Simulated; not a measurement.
## Deformation potentials of In2O3 (R-3c) by GW

Aim: how the gap of In2O3 (R-3c) follows strain, by a semilocal functional, a hybrid and G0W0.

Method: a semilocal functional, HSE06 and G0W0, plane waves, PAW.

### 1. Set-up

The structure is trigonal, space group R-3c (No. 167). The conventional cell has a = 5.487 Å, b = 5.487 Å, c = 14.510 Å, α = 90.00°, β = 90.00°, γ = 120.00°. Nearest to In lie 6 O at 2.12 to 2.26 Å. O has 4 In at 2.12 to 2.26 Å nearest. Farther neighbours and most contacts between anions are not listed.

The start is a cell from the Crystallography Open Database. This is not the form that In2O3 usually takes at ambient conditions.

### 2. Unstrained: relaxing the ions

A relaxation at this level of theory: leftover forces would pass straight into the levels.

This step: DFT, LDA, plane waves, PAW; PAW set soft_1.

input.yaml reads:

```yaml
crystal:
  lattice:
    - [2.7435, 1.5839604635, 4.8366666667]
    - [-2.7435, 1.5839604635, 4.8366666667]
    - [0.0, -3.167920927, 4.8366666667]
  atoms:
    - { symbol: In, position: [0.35731, 0.35731, 0.35731] }
    - { symbol: In, position: [0.14269, 0.14269, 0.14269] }
    - { symbol: In, position: [0.64269, 0.64269, 0.64269] }
    - { symbol: In, position: [0.85731, 0.85731, 0.85731] }
    - { symbol: O, position: [0.548, 0.952, 0.25] }
    - { symbol: O, position: [0.25, 0.548, 0.952] }
    - { symbol: O, position: [0.952, 0.25, 0.548] }
    - { symbol: O, position: [0.452, 0.048, 0.75] }
    - { symbol: O, position: [0.75, 0.452, 0.048] }
    - { symbol: O, position: [0.048, 0.75, 0.452] }
kpoints:
  mp_grid: { grid: [4, 4, 4] }
hamiltonian:
  xc: lda
  pseudopotentials: { kind: paw, paw: { folder: soft_1 }, xc_functional: pbe }
scf:
  occupations: { method: fermi_dirac, width: 0.02 }
relax:
  f_tol: 0.01
```

Run with:

```
> dft run input.yaml --threads 4 --pin off --max-ram 138240MiB --backend cuda --events-out ev --progress --plain --runs-dir out --devices 1 --max-vram 26GiB
```

Numbers of over 12 decimals in the logs are rounded to 6 here.

What it wrote:

```text
GPUs: using 1 of 1 available (devices: 1).
Engine: dft, x86_64-unknown-linux-gnu
Pseudopotentials: kind: paw
Pseudopotential: In, paw, valence charge 13, recommended cutoff 420 eV (normal), soft_1/In.paw
Pseudopotential: O, paw, valence charge 6, recommended cutoff 420 eV (normal), soft_1/O.paw
Functional definition: SPW92
  exchange = slater_x
  correlation = pw_c
device memory: the entry about to start is reckoned to put 3.8 GiB on a device that reports 36.1 GiB free (of which the cap on the GPU budget leaves the run 26.0 GiB)
GPU FFT provider: cuFFT
GPU libraries: cuBLAS 13.8.2, cuFFT 12.4.0, cuSOLVER 12.3.4
Crystal: 10 atoms, lattice volume = 126.109 Å³
Basis set: ecut = 420 eV, 2453 PW (Γ)
Bands: 54, of which v1, the nominal top of the filled ones, is band 44 counted from 1 (43 counted from 0)
Symmetry: 12 space group operations
Space group: R-3c (ITA 167), of the structure as read, at distance tolerance 5.0e-5 Å
k-points: 13 of 64
Non-local potential: In, projectors of the file, l = 0: 2, l = 1: 2, l = 2: 2, l = 3: 1
Non-local potential: O, projectors of the file, l = 0: 2, l = 1: 2, l = 2: 1
PAW form: soft (Blöchl's): semilocal exchange-correlation on the pseudo side does not see the compensation charge
PAW frozen core: In, regenerated for the run's functional, and the local potential with it (the file was generated under x = pbe(κ = 0.804, μ = 0.219515), c = pbe(β = 0.066725))
PAW frozen core: O, regenerated for the run's functional, and the local potential with it (the file was generated under x = pbe(κ = 0.804, μ = 0.219515), c = pbe(β = 0.066725))
PAW one-centre angular grid: In, 590 points (default); XC on 64 Gauss nodes
PAW one-centre angular grid: O, 110 points (default); XC on 64 Gauss nodes
Initial density: superposition of atomic densities (chi_scale 0.1, normalization cell, long waves kept (reshape's long-wave potential 0.00 eV rms))
Initial wavefunctions: pseudopotential atomic-orbital guess
GPU buffer pool allocated for 64000 grid points (all kernels)
GPU transforms: local potential and band sums: pruned to the plane-wave sphere, on 40×40×40
Functional: x = slater, c = lda
SCF iter   1: F=—  HF=-25162.532512 eV  |F-HF|=—  |Δ(HF+E_count)|=         —  Δρ=5.98e-2  dr2=2.98e0  ethr=3.10e-3  ⟨swp⟩=6.1  Hψ=2702  notcnv=0
preconditioner: auto → Resta (q_TF=auto, 2.569 Å⁻¹)  ε∞=4.5  [insulator: Δε(μ)=1.325 eV  Ē_g=16.668 eV  σ=0.020 eV  W_gap=1.00  n_scr=32 (ndim 8)  ℏωp=31.0 eV  f_vac=0.000  D(μ)=0.00/eV (n_scr^D=0)  ε∞_Penn≈4.5]
SCF iter   2: F=—  HF=-25161.869619 eV  |F-HF|=—  |Δ(HF+E_count)|=   6.63e-1  Δρ=2.94e-2  dr2=8.34e-1  ethr=3.10e-3  ⟨swp⟩=3.0  Hψ=1145  notcnv=0  defer=64
[...]
SCF iter   7: F=-25161.580570 eV  HF=-25161.580570 eV  |F-HF|=3.89e-8  |Δ(HF+E_count)|=   2.94e-7  Δρ=1.47e-5  dr2=2.34e-7  ethr=2.84e-9  ⟨swp⟩=4.0  Hψ=2157  notcnv=0
SCF 1 converged in 7 iterations: F = -25161.580570 eV  dr2 = 2.34e-7
[...]
relax step   1: F+E_penalty+E_count = -25161.58057011 eV  Δ(F+E_penalty+E_count) = +0.000e0 eV  max|allowed force component| = 1.659e-1 eV/Å  Δτ_max = 0.0000 Å  (7 SCF iters, dr2 threshold 2.50e-6 eV, accepted)
[...]
relax step   2: F+E_penalty+E_count = -25161.58532997 eV  Δ(F+E_penalty+E_count) = -4.760e-3 eV  max|allowed force component| = 9.458e-2 eV/Å  Δτ_max = 0.0139 Å  (5 SCF iters, dr2 threshold 1.72e-6 eV, accepted)
[...]
relax step   5: F+E_penalty+E_count = -25161.58690946 eV  Δ(F+E_penalty+E_count) = -9.386e-10 eV  max|allowed force component| = 2.976e-4 eV/Å  Δτ_max = 0.0000 Å  (2 SCF iters, accepted)
SCF converged after 2 iterations
Free energy (F): -25161.586909 eV
Harris-Foulkes:  -25161.586909 eV  (|F-HF|=2.00e-10)
Internal energy: -25161.586909 eV  (E = F + TS)
E sigma→0 (E₀):  -25161.586909 eV
Fermi energy:    9.248185 eV
--- Per-component energies (eV) ---
  E_band       = 14.822819
  E_kinetic    = 1891.917761
  E_local      = -5601.773318  (includes V_loc(G=0)·N_el)
  E_nonlocal   = 1656.931840
  E_hartree    = 2184.614400
  E_xc         = -983.402829
  E_vxc        = -897.798826  (∫ρ·V_xc dr)
  E_paw        = -17204.803343  (= ΣΔE_a)
  E_vpaw       = -1403.689941  (= ΣTr[D̂ρ^β])
  E_aug_tail   = 0.004676  (compensation charges beyond the density's cutoff)
  E_ewald      = -7106.795763
  E_core_change = 1.719667  (= ΣΔE_core)
  E_smearing   = -0.000000  (= −TS)
  E_closure    = 0.000000  (closes the sum)
  Σ components = -25161.586909   (vs F -25161.586909, Δ=0.00e0)
--- Forces (eV/Å), atoms counted from 1 ---
  atom   1  In     0.00000000    -0.00000000    -0.00017600
  atom   2  In     0.00000000     0.00000000     0.00017600
  atom   3  In    -0.00000000     0.00000000     0.00017600
  atom   4  In    -0.00000000     0.00000000    -0.00017600
  atom   5  O     -0.00029756    -0.00000000    -0.00000000
  atom   6  O      0.00014878    -0.00025770    -0.00000000
  atom   7  O      0.00014878     0.00025770    -0.00000000
  atom   8  O      0.00029756     0.00000000     0.00000000
  atom   9  O     -0.00014878     0.00025770     0.00000000
  atom  10  O     -0.00014878    -0.00025770     0.00000000
  max |Σ_I F_I| component: 5.80e-18 eV/Å
--- Relaxed structure (5 steps of the walk, 5 accepted, 0 SCFs on fresh bases) ---
  F+E_penalty+E_count = -25161.58690946 eV   max|allowed force component| = 2.976e-4 eV/Å
  atoms:
    - { symbol: In, position: [0.357164, 0.357164, 0.357164] }
    - { symbol: In, position: [0.142836, 0.142836, 0.142836] }
    - { symbol: In, position: [0.642836, 0.642836, 0.642836] }
    - { symbol: In, position: [0.857164, 0.857164, 0.857164] }
    - { symbol: O, position: [0.545844, 0.954156, 0.25] }
    - { symbol: O, position: [0.250000, 0.545844, 0.954156] }
    - { symbol: O, position: [0.954156, 0.250000, 0.545844] }
    - { symbol: O, position: [0.454156, 0.045844, 0.750000] }
    - { symbol: O, position: [0.750000, 0.454156, 0.045844] }
    - { symbol: O, position: [0.045844, 0.750000, 0.454156] }
```

Run time: 11 s. Hardware: 1 × NVIDIA H100 80GB HBM3 (shared by 3 runs) with 4 threads of AMD EPYC 7R13 (Zen 3), shared host; peak memory 0.93 GiB; 9.5 s of CPU time.

The steps of the relaxation:

```tsv
step	energy less that of the first step (eV)	largest force component (eV/Å)
1	0.0000	0.1659
2	-0.0048	0.0946
3	-0.0062	0.0324
4	-0.0063	0.0003
5	-0.0063	0.0003
```

The run keeps the 12 symmetry operations that it works with, so distortions that break them were not tested.

The atoms that moved most (Å):

```tsv
atom	dx	dy	dz	length
O5	-0.012	0.000	0.000	0.012
O8	0.012	0.000	0.000	0.012
O7	0.006	0.010	0.000	0.012
O6	0.006	-0.010	0.000	0.012
O9	-0.006	0.010	0.000	0.012
O10	-0.006	-0.010	0.000	0.012
```

The relaxed structure:

```cif
data_structure
_symmetry_space_group_name_H-M 'P 1'
_symmetry_Int_Tables_number 1
_cell_length_a 5.7818
_cell_length_b 5.7818
_cell_length_c 5.7818
_cell_angle_alpha 56.655
_cell_angle_beta 56.655
_cell_angle_gamma 56.655
_cell_volume 126.11
loop_
_atom_site_label
_atom_site_type_symbol
_atom_site_fract_x
_atom_site_fract_y
_atom_site_fract_z
_atom_site_occupancy
In1 In 0.35716 0.35716 0.35716 1
In2 In 0.14284 0.14284 0.14284 1
In3 In 0.64284 0.64284 0.64284 1
In4 In 0.85716 0.85716 0.85716 1
O5 O 0.54584 0.95416 0.25000 1
O6 O 0.25000 0.54584 0.95416 1
O7 O 0.95416 0.25000 0.54584 1
O8 O 0.45416 0.04584 0.75000 1
O9 O 0.75000 0.45416 0.04584 1
O10 O 0.04584 0.75000 0.45416 1
```

### 3. Unstrained: LDA

input.yaml reads:

```yaml
crystal:
  lattice:
    - [2.7435, 1.5839604635, 4.8366666667]
    - [-2.7435, 1.5839604635, 4.8366666667]
    - [0.0, -3.167920927, 4.8366666667]
  atoms:
    - { symbol: In, position: [0.3571639875, 0.3571639875, 0.3571639875] }
    - { symbol: In, position: [0.1428360125, 0.1428360125, 0.1428360125] }
    - { symbol: In, position: [0.6428360125, 0.6428360125, 0.6428360125] }
    - { symbol: In, position: [0.8571639875, 0.8571639875, 0.8571639875] }
    - { symbol: O, position: [0.5458435743, 0.9541564257, 0.25] }
    - { symbol: O, position: [0.25, 0.5458435743, 0.9541564257] }
    - { symbol: O, position: [0.9541564257, 0.25, 0.5458435743] }
    - { symbol: O, position: [0.4541564257, 0.0458435743, 0.75] }
    - { symbol: O, position: [0.75, 0.4541564257, 0.0458435743] }
    - { symbol: O, position: [0.0458435743, 0.75, 0.4541564257] }
kpoints:
  mp_grid: { grid: [6, 6, 6] }
  band_path:
    path:
      - [0.0, 0.0, 0.0]
      - [0.5, 0.5, 0.5]
      - [0.76183349, 0.23816651, 0.5]
      - [0.5, -0.23816651, 0.23816651]
      - [0.5, 0.0, 0.0]
      - [0.36908326, -0.36908326, 0.0]
      - [0.63091674, 0.0, 0.36908326]
      - [0.5, 0.0, 0.5]
      - [0.3, 0.0, 0.0]
    npoints: 1
hamiltonian:
  xc: lda
  pseudopotentials: { kind: paw, paw: { folder: soft_1 }, xc_functional: pbe }
scf:
  occupations: { method: fermi_dirac, width: 0.02 }
  n_extra_bands: 7
output:
  eigenvalues: true
  forces: true
  stress: true
```

What it wrote:

```text
[...]
GPUs: using 1 of 1 available (devices: 1).
[...]
GPU FFT provider: cuFFT
GPU libraries: cuBLAS 13.8.2, cuFFT 12.4.0, cuSOLVER 12.3.4
Crystal: 10 atoms, lattice volume = 126.109 Å³
Basis set: ecut = 420 eV, 2453 PW (Γ)
Bands: 51, of which v1, the nominal top of the filled ones, is band 44 counted from 1 (43 counted from 0)
Symmetry: 12 space group operations
[...]
k-points: 32 of 216
[...]
GPU buffer pool allocated for 64000 grid points (all kernels)
[...]
SCF iter   1: F=—  HF=-25162.545313 eV  |F-HF|=—  |Δ(HF+E_count)|=         —  Δρ=5.98e-2  dr2=2.98e0  ethr=3.10e-3  ⟨swp⟩=6.9  Hψ=6034  notcnv=0
[...]
SCF iter   8: F=-25161.589060 eV  HF=-25161.589060 eV  |F-HF|=2.43e-9  |Δ(HF+E_count)|=   7.14e-8  Δρ=3.99e-6  dr2=1.92e-8  ethr=1.14e-10  ⟨swp⟩=10.8  Hψ=7013  notcnv=0
SCF 1 converged in 8 iterations: F = -25161.589060 eV  dr2 = 1.92e-8
[...]
concurrent solve slots: 3 of 4 are kept, ahead of what memory takes: no pass of the eigensolver takes more rounds on 3
[...]
NSCF: frozen V_eff on 9 k-points
SCF converged after 8 iterations
Free energy (F): -25161.589060 eV
[...]
Internal energy: -25161.589060 eV  (E = F + TS)
E sigma→0 (E₀):  -25161.589060 eV
Fermi energy:    9.256326 eV
[...]
--- Forces (eV/Å), atoms counted from 1 ---
  atom   1  In     0.00000000    -0.00000000     0.00096813
  atom   2  In     0.00000000    -0.00000000    -0.00096813
  atom   3  In    -0.00000000    -0.00000000    -0.00096813
  atom   4  In    -0.00000000     0.00000000     0.00096813
  atom   5  O     -0.00048593    -0.00000000    -0.00000000
  atom   6  O      0.00024297    -0.00042083    -0.00000000
  atom   7  O      0.00024297     0.00042083    -0.00000000
  atom   8  O      0.00048593     0.00000000     0.00000000
  atom   9  O     -0.00024297     0.00042083     0.00000000
  atom  10  O     -0.00024297    -0.00042083     0.00000000
  max |Σ_I F_I| component: 1.27e-17 eV/Å
--- Stress (GPa, compression-positive) ---
       -3.298239       0.000000      -0.000000
        0.000000      -3.298239      -0.000000
       -0.000000      -0.000000      -3.241059
  P = ⅓ Tr σ = -3.2792 GPa (-32.792 kbar)
--- Band table (eV; the first three rows and the last of 32) ---
  k-point 0: bands = [... 40 lower, 8.3702, 8.3702, 8.6018, 8.6018, 9.8147, 13.9895, 14.7083, 15.7442, ... 3 higher]
  k-point 1: bands = [... 40 lower, 8.3688, 8.4355, 8.4369, 8.5824, 10.7053, 14.3035, 14.5744, 15.4666, ... 3 higher]
  k-point 2: bands = [... 40 lower, 8.0025, 8.0982, 8.4995, 8.6397, 12.1238, 14.3530, 14.5056, 14.7714, ... 3 higher]
  k-point 31: bands = [... 40 lower, 8.4475, 8.4475, 8.4475, 8.4475, 12.9366, 12.9366, 15.6420, 15.6420, ... 3 higher]
```

Run time: 13 s. Hardware: 1 × NVIDIA H100 80GB HBM3 (shared by 3 runs) with 4 threads; peak memory 0.91 GiB; 5 s of CPU time.

The column dr2 measures how far the density is from self-consistency, as an energy; F and HF (Harris–Foulkes) agree once it is small.

Numbers from this step:

| Quantity | Value |
| --- | --- |
| pressure | -3.279 GPa |
| gap | 1.174 eV |
| valence top at | k = (0.300, 0.000, 0.000) |
| conduction bottom at | Γ |
| least direct gap | 1.213 eV |

The gap is indirect, with the least direct gap 0.04 eV higher.

### 4. Unstrained: G0W0

Now the one-shot GW correction: screening in the RPA, then the self-energy of the levels asked for. This step takes PAW set soft_1 files.

This step: G0W0 on LDA, plane waves, PAW; PAW set soft_1.

input.yaml, the sections that differ from step 3:

```yaml
kpoints:
  mp_grid: { grid: [4, 4, 4] }
scf:
  occupations: { method: fixed }
gw:
  n_empty_bands: 474
  ecut_chi: 140
  qp_bands: [v3, c3]
  qp_kpoints: band_edges
  screening: { model: contour_deformation }
# crystal, hamiltonian: as in step 3
# output: removed
```

What it wrote:

```text
GPUs: using 1 of 1 available (devices: 1).
[...]
GPU FFT provider: cuFFT
GPU libraries: cuBLAS 13.8.2, cuFFT 12.4.0, cuSOLVER 12.3.4
Crystal: 10 atoms, lattice volume = 126.109 Å³
Basis set: ecut = 420 eV, 2453 PW (Γ)
Bands: 54, of which v1, the nominal top of the filled ones, is band 44 counted from 1 (43 counted from 0)
Symmetry: 12 space group operations
[...]
k-points: 13 of 64
[...]
GPU buffer pool allocated for 64000 grid points (all kernels)
[...]
SCF iter   1: F=—  HF=-25162.542913 eV  |F-HF|=—  |Δ(HF+E_count)|=         —  Δρ=5.98e-2  dr2=2.98e0  ethr=3.10e-3  ⟨swp⟩=4.9  Hψ=2287  notcnv=0  defer=101
[...]
SCF iter   8: F=-25161.586909 eV  HF=-25161.586909 eV  |F-HF|=6.96e-9  |Δ(HF+E_count)|=   1.67e-7  Δρ=4.91e-6  dr2=3.53e-8  ethr=1.14e-10  ⟨swp⟩=10.0  Hψ=2772  notcnv=0
SCF 1 converged in 8 iterations: F = -25161.586909 eV  dr2 = 3.53e-8
[...]
G₀W₀ screening: q 1/13
[... further progress lines ...]
[...]
SCF converged after 8 iterations
Free energy (F): -25161.586909 eV
[...]
Internal energy: -25161.586909 eV  (E = F + TS)
E sigma→0 (E₀):  -25161.586909 eV
Fermi energy:    8.632057 eV
[...]
--- Band table (eV; the first three rows and the last of 13) ---
  k-point 0: bands = [... 40 lower, 8.3709, 8.3709, 8.6026, 8.6026, 9.8149, 13.9896, 14.7085, 15.7446, ... 6 higher]
  k-point 1: bands = [... 40 lower, 8.2255, 8.2374, 8.4673, 8.6321, 11.4065, 14.4570, 14.5209, 15.1521, ... 6 higher]
  k-point 2: bands = [... 40 lower, 7.8867, 7.8867, 8.5760, 8.5760, 13.4915, 13.4915, 14.3564, 14.3564, ... 6 higher]
  k-point 12: bands = [... 40 lower, 8.4482, 8.4482, 8.4482, 8.4482, 12.9370, 12.9370, 15.6423, 15.6423, ... 6 higher]
--- G₀W₀: contour deformation, 7 samples at zero and on the imaginary axis and 3 off it, 64 q-points, 474 empty bands' worth ---
  eigenvalues of the whole cell's RPA ε∞ on this k-mesh (on a slab, of 1 + 4πα/V) = 5.1447, 5.3605, 5.3605; static W/v taken at q = 0 is 0.189014
  bands read: the sum over 518 bands ends inside a degenerate multiplet in 2 slots, whose members it reads at an even weight; the widest, k=12: bands 517 to 520 (counted from 1) at 2/4 each
  gw.qp_kpoints: band_edges: 13 of 13 stored k-points solved, in 1 pass; an edge of the gap read off the rows below is read off those points alone
  `?` marks the rows in doubt; gw_qp.tsv's column doubts and the gw_qp event give each row's grounds
    ik  band        ε_KS         Σx   Σc(E_QP)       V_xc       Z   E_QP_lin       E_QP  E_QP is
     0    42      8.3709   -26.5429     4.5391   -21.5377  0.7345     7.8997     7.9048  root
     0    43      8.6026   -27.5359     4.3389   -22.7363  0.7417     8.1371     8.1418  root
     0    44      8.6026   -27.5359     4.3389   -22.7363  0.7417     8.1371     8.1418  root
     0    45      9.8149   -12.6569    -3.3579   -16.7462  0.8126    10.5546    10.5462  root
     0    46     13.9896    -9.4355    -4.4965   -14.9420  0.8049    15.0266    14.9996  root
     0    47     14.7085   -13.2178    -4.7004   -19.2347  0.7845    16.0661    16.0249  root
     1    42      8.2374   -26.8584     4.3368   -22.0482  0.7394     7.7588     7.7641  root
     1    43      8.4673   -26.6559     4.6247   -21.5549  0.7334     7.9855     7.9909  root
[...]
1    46     14.4570   -12.7175    -4.6167   -18.5733  0.7899    15.7393    15.6961  root ?
[...]
12    44      8.4482   -26.8755     4.4933   -21.9120  0.7361     7.9728     7.9780  root
    12    45     12.9370   -13.3819    -3.7381   -18.1081  0.7865    13.9519    13.9251  root
    12    46     12.9370   -13.3819    -3.7381   -18.1081  0.7865    13.9519    13.9251  root
    12    47     15.6423   -13.4337    -5.1017   -19.9112  0.7663    17.0711    17.0181  root
```

Wall time 51 s (1 × NVIDIA H100 80GB HBM3 (shared by 3 runs) with 4 threads); peak memory 2.1 GiB; 77 s of CPU time.

Numbers from this step:

- bands summed: 518
- RPA ε∞ on this mesh (eigenvalues): 5.145, 5.361, 5.361
- plane waves in the screening matrix: 489
- q-points in the mesh: 64
- G0W0 gap on the mesh: 2.383 eV
- k of the valence top: 0, 0, 0.25
- k of the conduction bottom: 0, 0, 0
- starting gap on the mesh: 1.183 eV
- Z at the valence top: 0.7345
- Z at the conduction bottom: 0.8126
- least direct G0W0 gap on the computed points: 2.404 eV

The gap on the mesh goes from 1.18 eV to 2.38 eV, a correction of +1.20 eV. Between the two edge states, bare exchange in place of the xc potential would open the gap by 9.16 eV, and correlation takes back 7.96 eV.

(Continued in part 2 of 5.)

[Paths, hosts, dates, memory and timing lines, banners, echoed tables and standing remarks are left out of the program output.]

[Logs are printed without paths, hosts, clocks, repeated set-up lines and the standing remarks that a program may print on its own settings, such as how far it seeks lower states.]

[Runs of the session that timed out or met a known fault of the program may be left out.]

[Cells called generated may have been cut or substituted from an entry of the Crystallography Open Database or the Materials Project.]

[Hosts, paths, dates, database ids (printed as entryN), source tags and the programs' standing remarks are cut or masked in the printed files.]
